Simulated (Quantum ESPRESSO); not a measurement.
# 1T-SnSSe, 2 layers, AA stacking: a series in the field along the normal, part 2 of 4

Aim: how the results for 1T-SnSSe, 2 layers, AA stacking change with the field along the normal.

Quantum ESPRESSO 7.5; plane-wave DFT, PBE, GBRV ultrasoft pseudopotentials.

So far. Step 2 (Variable-cell relaxation of the reference):  The last row is no step: it is a fresh SCF in the final cell with a new plane-wave basis, +23 meV from the row before, a sign that the cell is biased by the basis (Pulay stress).

**3. SCF with pw.x, 0 V/Å**

The self-consistent run of this member.

Level of this step: plane-wave DFT, PBE, GBRV ultrasoft pseudopotentials (Quantum ESPRESSO 7.5).

m0.scf.in reads:

```
&control
  prefix = 'm0.scf'
  outdir = './out'
  pseudo_dir = './pseudo'
  calculation = 'scf'
  tprnfor = .true.
  tefield = .true.
  dipfield = .true.
/
&system
  ibrav = 0
  nat = 6
  ntyp = 3
  ecutwfc = 40
  ecutrho = 200
  occupations = 'smearing'
  smearing = 'fd'
  degauss = 0.002
  edir = 3
  emaxpos = 0.97
  eopreg = 0.04
  eamp = 0.0
  nbnd = 32
/
&electrons
  conv_thr = 1e-09
  mixing_beta = 0.4
  electron_maxstep = 120
  mixing_mode = 'plain'
/
ATOMIC_SPECIES
  Se  78.9710  se_pbe_v1.uspp.F.UPF
  Sn  118.7100  sn_pbe_v1.4.uspp.F.UPF
  S   32.0600  s_pbe_v1.4.uspp.F.UPF
CELL_PARAMETERS angstrom
  3.72987848400000 0.00000000000000 0.00000000000000
  -1.86493924200000 3.23016952000000 0.00000000000000
  0.00000000000000 0.00000000000000 24.29574204000000
ATOMIC_POSITIONS crystal
  Se  0.666666666700 0.333333333300 0.314035330300
  Sn  0.000000000000 0.000000000000 0.380919735500
  S   0.333333333300 0.666666666700 0.441390352300
  Se  0.666666666700 0.333333333300 0.560058487900
  Sn  0.000000000000 0.000000000000 0.626892341000
  S   0.333333333300 0.666666666700 0.687364742000
K_POINTS automatic
  6 6 1 0 0 0
```

On the command line:

```sh
> OMP_NUM_THREADS=1 mpirun -n 4 pw.x -nk 2 -in m0.scf.in > m0.scf.out
```

What it wrote:

```text
[banner, memory and clock lines left out]
Program PWSCF v.7.5 starts
[citation notice left out]

[...]
bravais-lattice index     =            0
     lattice parameter (alat)  =       7.0484  a.u.
     unit-cell volume          =    1975.3623 (a.u.)^3
     number of atoms/cell      =            6
     number of atomic types    =            3
     number of electrons       =        52.00
     number of Kohn-Sham states=           32
     kinetic-energy cutoff     =      40.0000  Ry
     charge density cutoff     =     200.0000  Ry
     scf convergence threshold =      1.0E-09
     mixing beta               =       0.4000
     number of iterations used =            8  plain     mixing
     Exchange-correlation=  SLA  PW   PBX  PBC
                           (   1   4   3   4   0   0   0)

[...]
PseudoPot. # 1 for Se read from file:
     ./pseudo/se_pbe_v1.uspp.F.UPF
     Pseudo is Ultrasoft + core correction, Zval =  6.0
     Generated by new atomic code, or converted to UPF format
     Using radial grid of  877 points,  6 beta functions with:
                l(1) =   0
                l(2) =   0
                l(3) =   1
                l(4) =   1
                l(5) =   2
                l(6) =   2
     Q(r) pseudized with  8 coefficients,  rinner =    1.300   1.300   1.300
                                                       1.300   1.300

     PseudoPot. # 2 for Sn read from file:
     ./pseudo/sn_pbe_v1.4.uspp.F.UPF
     Pseudo is Ultrasoft + core correction, Zval = 14.0
     Generated by new atomic code, or converted to UPF format
     Using radial grid of  891 points,  6 beta functions with:
                l(1) =   0
                l(2) =   0
                l(3) =   1
                l(4) =   1
                l(5) =   2
                l(6) =   2
     Q(r) pseudized with  8 coefficients,  rinner =    1.350   1.350   1.350
                                                       1.350   1.350

     PseudoPot. # 3 for S  read from file:
     ./pseudo/s_pbe_v1.4.uspp.F.UPF
     Pseudo is Ultrasoft + core correction, Zval =  6.0
     Generated by new atomic code, or converted to UPF format
     Using radial grid of  907 points,  6 beta functions with:
                l(1) =   0
                l(2) =   0
                l(3) =   1
                l(4) =   1
                l(5) =   2
                l(6) =   2
     Q(r) pseudized with  8 coefficients,  rinner =    1.300   1.300   1.300
                                                       1.300   1.300

     atomic species   valence    mass     pseudopotential
     Se                6.00    78.97100     Se( 1.00)
     Sn               14.00   118.71000     Sn( 1.00)
     S                 6.00    32.06000     S ( 1.00)

     No symmetry found

[...]
number of k points=    20  Fermi-Dirac smearing, width (Ry)=  0.0020
[...]
Dense  grid:    94239 G-vectors     FFT dimensions: (  32,  32, 216)

     Smooth grid:    67487 G-vectors     FFT dimensions: (  30,  30, 192)

     Initial potential from superposition of free atoms

     starting charge      49.9997, renormalised to      52.0000

     negative rho (up, down):  2.283E-04 0.000E+00

     Adding external electric field

     Computed dipole along edir(3) :
        Dipole                0.1406 Ry au,          0.3573 Debye
        Dipole field          0.0009 Ry au,

        Potential amp.       -0.0788 Ry
        Total length         44.0758 bohr

     Starting wfcs are   34 randomized atomic wfcs

     per-process dynamical memory:    63.7 Mb

     Self-consistent Calculation

     iteration #  1     ecut=    40.00 Ry     beta= 0.40
     Davidson diagonalization with overlap
     ethr =  1.00E-02,  avg # of iterations =  3.0

     negative rho (up, down):  5.603E-05 0.000E+00

     Adding external electric field

     Computed dipole along edir(3) :
        Dipole               -0.3815 Ry au,         -0.9698 Debye
        Dipole field         -0.0024 Ry au,

        Potential amp.        0.2140 Ry
        Total length         44.0758 bohr

     total energy              =    -453.81760247 Ry
     estimated scf accuracy    <       1.02424771 Ry

     iteration #  2     ecut=    40.00 Ry     beta= 0.40
[...]
negative rho (up, down):  8.692E-05 0.000E+00

[...]
Dipole                1.0222 Ry au,          2.5981 Debye
[...]
total energy              =    -453.81276175 Ry
     estimated scf accuracy    <       0.70382634 Ry

     iteration #  3     ecut=    40.00 Ry     beta= 0.40
[...]
negative rho (up, down):  8.358E-05 0.000E+00

[...]
Dipole               -0.1921 Ry au,         -0.4881 Debye
[...]
total energy              =    -452.86547690 Ry
     estimated scf accuracy    <      36.16928821 Ry

     iteration #  4     ecut=    40.00 Ry     beta= 0.40
[...]
negative rho (up, down):  1.097E-04 0.000E+00

[...]
Dipole               -0.2338 Ry au,         -0.5942 Debye
[...]
total energy              =    -454.00245642 Ry
     estimated scf accuracy    <       0.18354191 Ry

     iteration #  5     ecut=    40.00 Ry     beta= 0.40
[...]
negative rho (up, down):  1.362E-04 0.000E+00

[...]
Dipole               -0.1856 Ry au,         -0.4717 Debye
[...]
total energy              =    -454.01491377 Ry
     estimated scf accuracy    <       0.12506716 Ry

     iteration #  6     ecut=    40.00 Ry     beta= 0.40
[...]
negative rho (up, down):  1.565E-04 0.000E+00

[...]
Dipole               -0.1506 Ry au,         -0.3828 Debye
[...]
total energy              =    -454.02183639 Ry
     estimated scf accuracy    <       0.03180403 Ry

[...]
iteration # 15     ecut=    40.00 Ry     beta= 0.40
[...]
negative rho (up, down):  2.522E-04 0.000E+00

[...]
Dipole               -0.0682 Ry au,         -0.1733 Debye
[...]
total energy              =    -454.02165404 Ry
     estimated scf accuracy    <       0.00000014 Ry

     iteration # 16     ecut=    40.00 Ry     beta= 0.40
[...]
negative rho (up, down):  2.522E-04 0.000E+00

[...]
Dipole               -0.0681 Ry au,         -0.1730 Debye
[...]
total energy              =    -454.02165411 Ry
     estimated scf accuracy    <       0.00000003 Ry

     iteration # 17     ecut=    40.00 Ry     beta= 0.40
[...]
negative rho (up, down):  2.522E-04 0.000E+00

[...]
Dipole               -0.0681 Ry au,         -0.1730 Debye
[...]
total energy              =    -454.02165412 Ry
     estimated scf accuracy    <          1.8E-09 Ry

     iteration # 18     ecut=    40.00 Ry     beta= 0.40
[...]
negative rho (up, down):  2.522E-04 0.000E+00

[...]
Dipole               -0.0681 Ry au,         -0.1730 Debye
[...]
End of self-consistent calculation

          k = 0.0000 0.0000 0.0000 (  8391 PWs)   bands (ev):

   -21.0701 -21.0701 -21.0321 -21.0134 -21.0134 -20.8695 -20.8695 -20.8311
   -20.8126 -20.8126 -13.6176 -13.3814 -12.1350 -11.8312  -5.6573  -5.0620
    -1.5530  -0.8438  -0.8438  -0.5866  -0.5866  -0.5068   0.1529   0.1529
     0.3317   0.3318   1.7554   2.5310   3.4771   3.7521   4.9429   4.9445

          k = 0.0000 0.1925 0.0000 (  8420 PWs)   bands (ev):

   -21.0828 -21.0574 -21.0252 -21.0194 -21.0127 -20.8822 -20.8568 -20.8243
   -20.8185 -20.8119 -13.3327 -13.0974 -11.9303 -11.6383  -5.6592  -5.2395
    -2.4135  -2.0357  -1.4425  -1.3452  -1.1460  -1.0926  -0.9459  -0.2376
     0.0364   0.2615   2.4363   2.7467   4.2108   4.5975   5.2595   5.4810

[...]
the Fermi energy is     0.6927 ev

!    total energy              =    -454.02165412 Ry
     estimated scf accuracy    <          6.1E-10 Ry
     smearing contrib. (-TS)   =      -0.00000001 Ry
     internal energy E=F+TS    =    -454.02165411 Ry

     The total energy is F=E-TS. E is the sum of the following terms:
     one-electron contribution =   -1948.66504430 Ry
     hartree contribution      =     992.14921186 Ry
     xc contribution           =    -162.43919190 Ry
     ewald contribution        =     664.93334075 Ry
     electric field correction =       0.00002949 Ry

     convergence has been achieved in  18 iterations

     negative rho (up, down):  2.522E-04 0.000E+00

     Forces acting on atoms (cartesian axes, Ry/au):

     atom    1 type  1   force =    -0.00000008    0.00000023   -0.00336719
     atom    2 type  2   force =    -0.00000001    0.00000003   -0.00208915
     atom    3 type  3   force =    -0.00000021    0.00000015   -0.00093048
     atom    4 type  1   force =    -0.00000012    0.00000023    0.00122281
     atom    5 type  2   force =     0.00000067   -0.00000076    0.00235084
     atom    6 type  3   force =    -0.00000025    0.00000012    0.00281317

     Total force =     0.005613     Total SCF correction =     0.000112

[...]
```

The job ended after 72 s (4 MPI ranks of Arm Neoverse V1, shared host; peak memory 0.65 GiB; 4.8 min of CPU time).

This step gave:

```
free energy                          : -6177.2793 eV
Fermi energy                         : 0.6927 eV
dipole along the normal              : -0.03602 e·Å
valence top, on the run's zero       : 0.3318 eV
conduction bottom, on the run's zero : 1.059 eV
gap by band count                    : 0.7273 eV
```

**4. Potential by pp.x, 0 V/Å**

plot_num = 11 writes the bare and Hartree potential, from which vacuum levels or, in a crystal, the mean potential are read.

m0.pot.in reads:

```
&inputpp
  prefix = 'm0.scf'
  outdir = './out'
  filplot = 'm0.pot.dat'
  plot_num = 11
/
```

On the command line:

```sh
> OMP_NUM_THREADS=1 mpirun -n 4 pp.x -in m0.pot.in > m0.pot.out
```

What it wrote:

```text
[banner, memory and clock lines left out]
Program POST-PROC v.7.5 starts

          URL

     ./out/m0.scf.save/

     IMPORTANT: XC functional enforced from input :
     Exchange-correlation= PBE
                           (   1   4   3   4   0   0   0)
     Any further DFT definition will be discarded
     Please, verify this is what you really want

     negative rho (up, down):  2.522E-04 0.000E+00

     Adding external electric field

     Computed dipole along edir(3) :
        Dipole               -0.0681 Ry au,         -0.1730 Debye
        Dipole field         -0.0004 Ry au,

        Potential amp.        0.0382 Ry
        Total length         44.0758 bohr

     Calling punch_plot, plot_num =  11

     Adding external electric field

     Computed dipole along edir(3) :
        Dipole               -0.0681 Ry au,         -0.1730 Debye
        Dipole field         -0.0004 Ry au,

        Potential amp.        0.0382 Ry
        Total length         44.0758 bohr

     Writing data to file  m0.pot.dat
     Message from routine chdens:
     namelist plot not found or invalid, exiting
```

Wall time 1.2 s (4 MPI ranks); peak memory 0.11 GiB.

Numbers from this step:

| Property | Result |
| --- | --- |
| slope of the potential above | 3.39e-5 eV/Å |
| upper vacuum line continued to the top atoms, over the valence top | 6.293 eV |
| slope of the potential below | -3.06e-5 eV/Å |
| lower vacuum line continued to the bottom atoms, over the valence top | 5.752 eV |
| vacuum level at the upper face over the valence top of the mesh | 6.293 eV |
| vacuum level at the lower face over the valence top of the mesh | 5.752 eV |

The potential energy, planar mean oscillates, so the rows of the table below give means over windows of 1 Å about each position, cut where the curve ends. Its maxima inside the range that stand out by 2 % of the span (Å: eV): 8.3: -4.11, 10.1: -5.10, 12.1: 5.01, 14.4: -3.97, 16.1: -4.85. Its minima: 7.6: -11.5, 9.2: -12.1, 10.7: -8.86, 13.6: -11.3, 15.2: -11.9, 16.6: -8.63.

Electrostatic potential energy of an electron, with the sawtooth; zero at the highest filled level of the SCF mesh. The potential energy, planar mean by z; means over each step:

| z (Å) | potential energy, planar mean (eV) |
| --- | --- |
| 0 | 5.79 |
| 1 | 5.75 |
| 2 | 5.75 |
| 3 | 5.75 |
| 4 | 5.75 |
| 5 | 5.73 |
| 6 | 5.27 |
| 7 | -1.89 |
| 8 | -7.89 |
| 9 | -9.63 |
| 10 | -7.14 |
| 11 | -4.68 |
| 12 | 4.44 |
| 13 | -2.06 |
| 14 | -7.59 |
| 15 | -9.59 |
| 16 | -6.84 |
| 17 | -4.15 |
| 18 | 5.30 |
| 19 | 6.25 |
| 20 | 6.29 |
| 21 | 6.29 |
| 22 | 6.29 |
| 23 | 6.29 |
| 24 | 6.14 |

[end of part 2 of 4]

[Logs are printed without paths, hosts, clocks, repeated set-up lines and the standing remarks that a program may print on its own settings, such as how far it seeks lower states.]

[Hosts, paths, dates, database ids (printed as entryN), source tags and the programs' standing remarks are cut or masked in the printed files.]

[Maps of the electrostatic potential energy from the unnamed code leave out the sawtooth potential of an applied field or a dipole correction, so their vacuum need not be flat; planar profiles and work functions include it.]
